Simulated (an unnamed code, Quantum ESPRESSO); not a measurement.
# The work function of Ba(100), 5 layers, one monolayer of H on top sites, level by level, part 2 of 7

How much energy does it take to lift an electron out of Ba(100), 5 layers, one monolayer of H on top sites, and how far do the settings matter?

Quantum ESPRESSO 7.5; plane-wave DFT, PBE, GBRV ultrasoft pseudopotentials; geometry and cross-check by the unnamed code with PAW datasets.

So far. Step 2 (Relaxation with the unnamed code): The relaxation lowers the energy by 34 meV an atom. Held were the atoms numbered 1, 2 and 3; the forces quoted are those on the free ones.

## 3. Self-consistent run

The two faces differ, so the slab has a dipole. tefield with eamp = 0 and dipfield cancel the false field of the periodic images; the ramp (emaxpos, eopreg) must lie in the vacuum. pw.x drops all symmetry for this, which costs k-points.

Level of this step: plane-wave DFT, PBE, GBRV ultrasoft pseudopotentials (Quantum ESPRESSO 7.5).

The input, scf.in:

```
&control
  prefix = 'scf'
  outdir = './out'
  pseudo_dir = './pseudo'
  calculation = 'scf'
  tprnfor = .true.
  tefield = .true.
  dipfield = .true.
/
&system
  ibrav = 0
  nat = 6
  ntyp = 2
  ecutwfc = 40
  ecutrho = 200
  occupations = 'smearing'
  smearing = 'mv'
  degauss = 0.02
  edir = 3
  emaxpos = 0.97
  eopreg = 0.04
  eamp = 0.0
/
&electrons
  conv_thr = 1e-07
  mixing_beta = 0.4
  electron_maxstep = 120
  mixing_mode = 'local-TF'
/
ATOMIC_SPECIES
  Ba  137.3270  ba_pbe_v1.uspp.F.UPF
  H   1.0080  h_pbe_v1.4.uspp.F.UPF
CELL_PARAMETERS angstrom
  5.02000000000000 0.00000000000000 0.00000000000000
  0.00000000000000 5.02000000000000 0.00000000000000
  0.00000000000000 0.00000000000000 29.04000000000000
ATOMIC_POSITIONS crystal
  Ba  0.000000000000 0.000000000000 0.285812672200
  Ba  0.500000000000 0.500000000000 0.372245179100
  Ba  0.000000000000 0.000000000000 0.458677686000
  Ba  0.500000000000 0.500000000000 0.547459014048
  Ba  -0.000000000000 0.000000000000 0.655512495902
  H   -0.000000000000 0.000000000000 0.731630357825
K_POINTS automatic
  6 6 1 0 0 0
```

Launch:

```console
> OMP_NUM_THREADS=1 mpirun -n 4 pw.x -nk 2 -in scf.in > scf.out
```

Output:

```text
Program PWSCF v.7.5 starts
[citation notice left out]

     Parallel version (MPI & OpenMP), running on       4 processor cores
     Number of MPI processes:                 4
     Threads/MPI process:                     1

     MPI processes distributed on     1 nodes
[...]
Current dimensions of program PWSCF are:
     Max number of different atomic species (ntypx) = 10
     Max number of k-points (npk) =  40000
     Max angular momentum in pseudopotentials (lmaxx) =  4
     Presently no symmetry can be used with electric field

     K-points division:     npool     =       2
     R & G space division:  proc/nbgrp/npool/nimage =       2
     Subspace diagonalization in iterative solution of the eigenvalue problem:
     a serial algorithm will be used

     Parallelization info
     --------------------
     sticks:   dense  smooth     PW     G-vecs:    dense   smooth      PW
     Min         716     568    166               118026    84274   13068
     Max         717     569    167               118045    84291   13071
     Sum        1433    1137    333               236071   168565   26139

     Using Slab Decomposition

     bravais-lattice index     =            0
     lattice parameter (alat)  =       9.4864  a.u.
     unit-cell volume          =    4938.5636 (a.u.)^3
     number of atoms/cell      =            6
     number of atomic types    =            2
     number of electrons       =        51.00
     number of Kohn-Sham states=           31
     kinetic-energy cutoff     =      40.0000  Ry
     charge density cutoff     =     200.0000  Ry
     scf convergence threshold =      1.0E-07
     mixing beta               =       0.4000
     number of iterations used =            8  local-TF  mixing
     Exchange-correlation=  SLA  PW   PBX  PBC
                           (   1   4   3   4   0   0   0)

     celldm(1)=   9.486425  celldm(2)=   0.000000  celldm(3)=   0.000000
     celldm(4)=   0.000000  celldm(5)=   0.000000  celldm(6)=   0.000000

     crystal axes: (cart. coord. in units of alat)
               a(1) = (   1.000000   0.000000   0.000000 )
               a(2) = (   0.000000   1.000000   0.000000 )
               a(3) = (   0.000000   0.000000   5.784861 )

     reciprocal axes: (cart. coord. in units 2 pi/alat)
               b(1) = (  1.000000  0.000000  0.000000 )
               b(2) = (  0.000000  1.000000  0.000000 )
               b(3) = (  0.000000  0.000000  0.172865 )

     PseudoPot. # 1 for Ba read from file:
     ./pseudo/ba_pbe_v1.uspp.F.UPF
     Pseudo is Ultrasoft + core correction, Zval = 10.0
     Generated by new atomic code, or converted to UPF format
     Using radial grid of  907 points,  7 beta functions with:
                l(1) =   0
                l(2) =   0
                l(3) =   1
                l(4) =   1
                l(5) =   2
                l(6) =   2
                l(7) =   3
     Q(r) pseudized with  6 coefficients,  rinner =    1.700   1.700   1.700
                                                       1.700   1.700   1.700
                                                       1.700

     PseudoPot. # 2 for H  read from file:
     ./pseudo/h_pbe_v1.4.uspp.F.UPF
     Pseudo is Ultrasoft, Zval =  1.0
     Generated by new atomic code, or converted to UPF format
     Using radial grid of  615 points,  2 beta functions with:
                l(1) =   0
                l(2) =   0
     Q(r) pseudized with  8 coefficients,  rinner =    0.700

     atomic species   valence    mass     pseudopotential
     Ba               10.00   137.32700     Ba( 1.00)
     H                 1.00     1.00800     H ( 1.00)

     No symmetry found

   Cartesian axes

     site n.     atom                  positions (alat units)
         1        Ba     tau(   1) = (   0.0000000   0.0000000   1.6533865  )
         2        Ba     tau(   2) = (   0.5000000   0.5000000   2.1533865  )
         3        Ba     tau(   3) = (   0.0000000   0.0000000   2.6533865  )
         4        Ba     tau(   4) = (   0.5000000   0.5000000   3.1669741  )
         5        Ba     tau(   5) = (   0.0000000   0.0000000   3.7920484  )
         6        H      tau(   6) = (   0.0000000   0.0000000   4.2323796  )

     number of k points=    20  Marzari-Vanderbilt smearing, width (Ry)=  0.0200
                       cart. coord. in units 2pi/alat
        k(    1) = (   0.0000000   0.0000000   0.0000000), wk =   0.0555556
        k(    2) = (   0.0000000   0.1666667   0.0000000), wk =   0.1111111
        k(    3) = (   0.0000000   0.3333333   0.0000000), wk =   0.1111111
        k(    4) = (   0.0000000  -0.5000000   0.0000000), wk =   0.0555556
        k(    5) = (   0.1666667   0.0000000   0.0000000), wk =   0.1111111
        k(    6) = (   0.1666667   0.1666667   0.0000000), wk =   0.1111111
        k(    7) = (   0.1666667   0.3333333   0.0000000), wk =   0.1111111
        k(    8) = (   0.1666667  -0.5000000   0.0000000), wk =   0.1111111
        k(    9) = (   0.1666667  -0.3333333   0.0000000), wk =   0.1111111
        k(   10) = (   0.1666667  -0.1666667   0.0000000), wk =   0.1111111
[...]
k(   20) = (  -0.5000000  -0.5000000   0.0000000), wk =   0.0555556

     Dense  grid:   236071 G-vectors     FFT dimensions: (  45,  45, 250)

     Smooth grid:   168565 G-vectors     FFT dimensions: (  40,  40, 225)

     Initial potential from superposition of free atoms

     starting charge      50.9250, renormalised to      51.0000

     negative rho (up, down):  4.766E-01 0.000E+00

     Adding external electric field

     Computed dipole along edir(3) :
        Dipole               -0.0215 Ry au,         -0.0547 Debye
        Dipole field         -0.0001 Ry au,

        Potential amp.        0.0058 Ry
        Total length         52.6825 bohr

     Starting wfcs are   66 randomized atomic wfcs

     Self-consistent Calculation

     iteration #  1     ecut=    40.00 Ry     beta= 0.40
     Davidson diagonalization with overlap
     ethr =  1.00E-02,  avg # of iterations =  1.8

     negative rho (up, down):  4.653E-01 0.000E+00

     Adding external electric field

     Computed dipole along edir(3) :
        Dipole               -0.0838 Ry au,         -0.2129 Debye
        Dipole field         -0.0002 Ry au,

        Potential amp.        0.0225 Ry
[...]
Dipole               -0.8764 Ry au,         -2.2277 Debye
[...]
total energy              =    -352.42493303 Ry
     estimated scf accuracy    <       0.00044395 Ry

     iteration # 15     ecut=    40.00 Ry     beta= 0.40
[...]
negative rho (up, down):  4.440E-01 0.000E+00

[...]
Dipole               -0.8788 Ry au,         -2.2336 Debye
[...]
total energy              =    -352.42494963 Ry
     estimated scf accuracy    <       0.00003661 Ry

     iteration # 16     ecut=    40.00 Ry     beta= 0.40
[...]
negative rho (up, down):  4.439E-01 0.000E+00

[...]
Dipole               -0.8795 Ry au,         -2.2354 Debye
[...]
total energy              =    -352.42495445 Ry
     estimated scf accuracy    <       0.00001447 Ry

     iteration # 17     ecut=    40.00 Ry     beta= 0.40
[...]
negative rho (up, down):  4.440E-01 0.000E+00

[...]
Dipole               -0.8791 Ry au,         -2.2344 Debye
[...]
total energy              =    -352.42495549 Ry
     estimated scf accuracy    <       0.00000684 Ry

     iteration # 18     ecut=    40.00 Ry     beta= 0.40
[...]
negative rho (up, down):  4.440E-01 0.000E+00

[...]
Dipole               -0.8784 Ry au,         -2.2326 Debye
[...]
total energy              =    -352.42495670 Ry
     estimated scf accuracy    <       0.00000475 Ry

     iteration # 19     ecut=    40.00 Ry     beta= 0.40
[...]
negative rho (up, down):  4.440E-01 0.000E+00

[...]
Dipole               -0.8785 Ry au,         -2.2329 Debye
[...]
total energy              =    -352.42495669 Ry
     estimated scf accuracy    <       0.00000046 Ry

     iteration # 20     ecut=    40.00 Ry     beta= 0.40
[...]
negative rho (up, down):  4.440E-01 0.000E+00

[...]
Dipole               -0.8784 Ry au,         -2.2326 Debye
[...]
total energy              =    -352.42495680 Ry
     estimated scf accuracy    <       0.00000043 Ry

     iteration # 21     ecut=    40.00 Ry     beta= 0.40
[...]
negative rho (up, down):  4.440E-01 0.000E+00

[...]
Dipole               -0.8781 Ry au,         -2.2320 Debye
[...]
total energy              =    -352.42495678 Ry
     estimated scf accuracy    <       0.00000042 Ry

     iteration # 22     ecut=    40.00 Ry     beta= 0.40
[...]
negative rho (up, down):  4.440E-01 0.000E+00

[...]
Dipole               -0.8781 Ry au,         -2.2318 Debye
[...]
total energy              =    -352.42495679 Ry
     estimated scf accuracy    <       0.00000010 Ry

     iteration # 23     ecut=    40.00 Ry     beta= 0.40
[...]
negative rho (up, down):  4.440E-01 0.000E+00

[...]
Dipole               -0.8795 Ry au,         -2.2354 Debye
[...]
End of self-consistent calculation

          k = 0.0000 0.0000 0.0000 ( 21211 PWs)   bands (ev):

   -29.1139 -28.7652 -28.4954 -28.4014 -28.3597 -14.3133 -14.2065 -14.2065
   -13.9464 -13.9114 -13.9114 -13.7276 -13.6547 -13.6547 -13.6041 -13.6041
   -13.5582 -13.4814 -13.4814 -13.3733  -2.1420  -1.5708  -0.8172  -0.3125
    -0.0387   0.0276   0.0280   0.4873   1.1285   1.1952   1.8772

          k = 0.0000 0.1667 0.0000 ( 21161 PWs)   bands (ev):

   -29.1131 -28.7643 -28.4941 -28.4017 -28.3590 -14.3137 -14.2279 -14.2029
   -13.9503 -13.9383 -13.9048 -13.7225 -13.6825 -13.6485 -13.6220 -13.6034
   -13.5401 -13.4952 -13.4911 -13.3715  -1.9052  -1.3831  -0.7106  -0.2622
     0.0543   0.1673   0.1977   0.5714   1.0786   1.2138   1.6299

          k = 0.0000 0.3333 0.0000 ( 21077 PWs)   bands (ev):

   -29.1116 -28.7624 -28.4914 -28.4024 -28.3577 -14.3150 -14.2692 -14.1956
   -13.9853 -13.9632 -13.8912 -13.7260 -13.7184 -13.6526 -13.6328 -13.6020
   -13.5275 -13.5142 -13.5102 -13.3683  -1.2786  -0.9322  -0.5496  -0.2420
     0.0440   0.3408   0.5501   0.8712   1.0806   1.2521   1.4221

          k = 0.0000-0.5000 0.0000 ( 21032 PWs)   bands (ev):

   -29.1108 -28.7615 -28.4900 -28.4028 -28.3571 -14.3160 -14.2893 -14.1920
   -14.0067 -13.9721 -13.8842 -13.7379 -13.7270 -13.6663 -13.6217 -13.6012
   -13.5293 -13.5242 -13.5144 -13.3668  -0.6738  -0.5011  -0.4601  -0.4494
    -0.2962   0.3004   0.7526   1.1419   1.2038   1.2668   1.2958

          k = 0.1667 0.0000 0.0000 ( 21161 PWs)   bands (ev):

   -29.1131 -28.7643 -28.4941 -28.4017 -28.3590 -14.3137 -14.2279 -14.2029
   -13.9503 -13.9383 -13.9048 -13.7225 -13.6825 -13.6485 -13.6220 -13.6034
   -13.5401 -13.4952 -13.4911 -13.3715  -1.9052  -1.3831  -0.7106  -0.2622
     0.0543   0.1673   0.1977   0.5714   1.0786   1.2138   1.6298

          k = 0.1667 0.1667 0.0000 ( 21123 PWs)   bands (ev):

   -29.1124 -28.7634 -28.4929 -28.4018 -28.3584 -14.3126 -14.2253 -14.2239
   -13.9509 -13.9337 -13.9299 -13.7253 -13.6764 -13.6691 -13.6202 -13.6197
   -13.5383 -13.5082 -13.4901 -13.3702  -1.6811  -1.1930  -0.5920  -0.1763
     0.2282   0.3036   0.3427   0.6114   1.0569   1.1187   1.4327

[...]
the Fermi energy is     0.4066 ev

!    total energy              =    -352.42495675 Ry
     estimated scf accuracy    <       0.00000002 Ry
     smearing contrib. (-TS)   =      -0.00288808 Ry
     internal energy E=F+TS    =    -352.42206868 Ry

     The total energy is F=E-TS. E is the sum of the following terms:
     one-electron contribution =   -1023.10690085 Ry
     hartree contribution      =     512.40118711 Ry
     xc contribution           =    -138.56900711 Ry
     ewald contribution        =     296.85068396 Ry
     electric field correction =       0.00196821 Ry

     convergence has been achieved in  23 iterations

     negative rho (up, down):  4.440E-01 0.000E+00

     Forces acting on atoms (cartesian axes, Ry/au):

     atom    1 type  1   force =    -0.00000017    0.00000000   -0.00286904
     atom    2 type  1   force =     0.00000001    0.00000008    0.00623608
     atom    3 type  1   force =     0.00000002    0.00000004   -0.00356154
     atom    4 type  1   force =    -0.00000001   -0.00000006   -0.00009520
     atom    5 type  1   force =     0.00000016   -0.00000004   -0.00015610
     atom    6 type  2   force =    -0.00000001   -0.00000002    0.00044580

     Total force =     0.007748     Total SCF correction =     0.000445

[...]
=------------------------------------------------------------------------------=
   JOB DONE.
=------------------------------------------------------------------------------=
[key lines of the parts left out:]
Dipole field         -0.0022 Ry au,
```

Read from the output:

* free energy: -4794.9858 eV
* Fermi energy: 0.4066 eV
* dipole along the normal: -0.4654 e·Å

The run needed 23 iterations to bring the estimated error under 1e-07 Ry; the largest force on any atom, held or free, is 0.16 eV/Å.

## 4. Electrostatic potential

The vacuum level is read from the electrostatic potential (plot_num = 11), averaged over planes.

The input, pot.in:

```
&inputpp
  prefix = 'scf'
  outdir = './out'
  filplot = 'pot.dat'
  plot_num = 11
/
```

Launch:

```console
> OMP_NUM_THREADS=1 mpirun -n 4 pp.x -in pot.in > pot.out
```

Output:

```text
[banner, memory and clock lines left out]
Program POST-PROC v.7.5 starts

          URL

     ./out/scf.save/

     IMPORTANT: XC functional enforced from input :
     Exchange-correlation= PBE
                           (   1   4   3   4   0   0   0)
     Any further DFT definition will be discarded
     Please, verify this is what you really want

     negative rho (up, down):  4.440E-01 0.000E+00

     Adding external electric field

     Computed dipole along edir(3) :
        Dipole               -0.8795 Ry au,         -2.2354 Debye
        Dipole field         -0.0022 Ry au,

        Potential amp.        0.2358 Ry
        Total length         52.6825 bohr

     Calling punch_plot, plot_num =  11

     Adding external electric field

     Computed dipole along edir(3) :
        Dipole               -0.8795 Ry au,         -2.2354 Debye
        Dipole field         -0.0022 Ry au,

        Potential amp.        0.2358 Ry
        Total length         52.6825 bohr

     Writing data to file  pot.dat
     Message from routine chdens:
     namelist plot not found or invalid, exiting
```

Numbers from this step:

* work function of the upper face: 5.696 eV
* slope of the potential above: 1.58e-5 eV/Å
* upper vacuum line continued to the top atoms, over the Fermi level: 5.696 eV
* work function of the lower face: 2.352 eV
* slope of the potential below: -0.002627 eV/Å
* lower vacuum line continued to the bottom atoms, over the Fermi level: 2.337 eV

The potential energy, planar mean oscillates, so the rows of the table below give means over windows of 2.67 Å about each position, cut where the curve ends. Its maxima inside the range that stand out by 2 % of the span (Å: eV): 9.6: -0.669, 12.1: -0.574, 14.6: -0.497, 17.4: 0.892, 28.0: 5.70. Its minima: 8.4: -3.75, 10.8: -3.24, 13.4: -3.36, 15.8: -3.61, 19.1: -3.85.

Electrostatic potential energy of an electron, with the sawtooth; zero at the Fermi level. The potential energy, planar mean by z; means over each step:

z (Å), potential energy, planar mean (eV) and a bar from the least value:
```
     1.33       2.40 ##################
     4.00       2.33 #################
     6.67       0.51 ###########
     9.34      -2.35 
    12.02      -2.17 #
    14.68      -2.21 #
    17.36      -1.04 #####
    20.02      -0.05 #########
    22.70       5.45 #############################
    25.37       5.70 ##############################
    28.04       5.32 #############################
```

Electrostatic potential energy in the ca plane at fractional y = 0.000, with atoms of Ba and H within 0.2 Å of it. With pseudopotentials it is smooth inside the atoms' cores, unlike the true potential.

Ten even steps from '0' (-27 eV) to '9' (6 eV), each cell a mean:
```
41000036888998874100004774699999999999999999
63100257888998876300026889999999999999999999
76434577888998887543457899999999999999999999
87777788888888888776778899999999999999999999
88888888888888888888888899999999999999999999
88888888888888888888888999999999999999999999
88888888888888888888888999999999999999999999
88888888888888888888888899999999999999999999
88777888888888888877778899999999999999999999
77655678888998887655567899999999999999999999
64211367888998876421246899999999999999999999
52000146888998875100015787899999999999999999
40000036888998874001004761499999999999999999
```
Columns run along c (16.0 Å, from fractional 0.42 to 0.97 of the cell; values clipped at the 3rd and 97th percentile), rows up along a (5.0 Å). Atoms in or near the plane, at fractional coordinates: Ba at (0.46, 0.00), Ba at (0.66, 0.00), H at (0.73, 0.00).

The vacuum is flat to 2.6 meV/Å, so its level is well defined. Inside the slab the curve depends on the local part of the pseudopotentials; only the vacuum level has a meaning of its own.

## 5. Planar and running averages

average.x takes the planar mean and smooths it over a window of one repeat.

The input, avg.in:

```
1
pot.dat
1.0
463
3
4.7432125728
```

Launch:

```console
> OMP_NUM_THREADS=1 average.x < avg.in > avg.out
```

Output:

```text
[banner, memory and clock lines left out]
Program AVERAGE v.7.5 starts

          URL

     Reading header from file  pot.dat
     Reading data from file  pot.dat
     Output written to file avg.dat

[...]
```

Read from the output:

```
average.x's running mean inside the slab, on the run's own zero                  : -1.693 eV
mean potential by an exact Fourier window inside the slab, on the run's own zero : -1.694 eV
```

The potential energy (planar mean) oscillates, so the rows of the table below give means over windows of 2.7 Å about each position, cut where the curve ends. Its maxima inside the range that stand out by 2 % of the span (Å: eV): 9.6: -0.648, 12.0: -0.572, 14.6: -0.487, 17.4: 0.895, 28.0: 5.70. Its minima: 8.3: -3.75, 10.9: -3.24, 13.3: -3.36, 15.8: -3.61, 19.0: -3.84.

Electrostatic potential energy of an electron, with the sawtooth; zero at the Fermi level; window 2.5100 Å. Potential energy against z; means over each step:

| z (Å) | planar mean (eV) | running mean (eV) |
| --- | --- | --- |
| 1.35 | 2.40 | 2.61 |
| 4.05 | 2.32 | 2.30 |
| 6.75 | 0.342 | 0.236 |
| 9.45 | -2.34 | -2.22 |
| 12.15 | -2.19 | -2.10 |
| 14.85 | -2.23 | -2.12 |
| 17.55 | -1.08 | -1.36 |
| 20.25 | 0.629 | 0.872 |
| 22.95 | 5.57 | 5.41 |
| 25.65 | 5.70 | 5.70 |
| 28.35 | 5.22 | 4.92 |

Where the running mean is not flat inside, average.x's window, rounded to the grid, doesn't match the spacings there.

(Part 2 of 7 ends here.)

[Logs are printed without paths, hosts, clocks, repeated set-up lines and the standing remarks that a program may print on its own settings, such as how far it seeks lower states.]

[Hosts, paths, dates, database ids (printed as entryN), source tags and the programs' standing remarks are cut or masked in the printed files.]

[Maps of the electrostatic potential energy from the unnamed code leave out the sawtooth potential of an applied field or a dipole correction, so their vacuum need not be flat; planar profiles and work functions include it.]
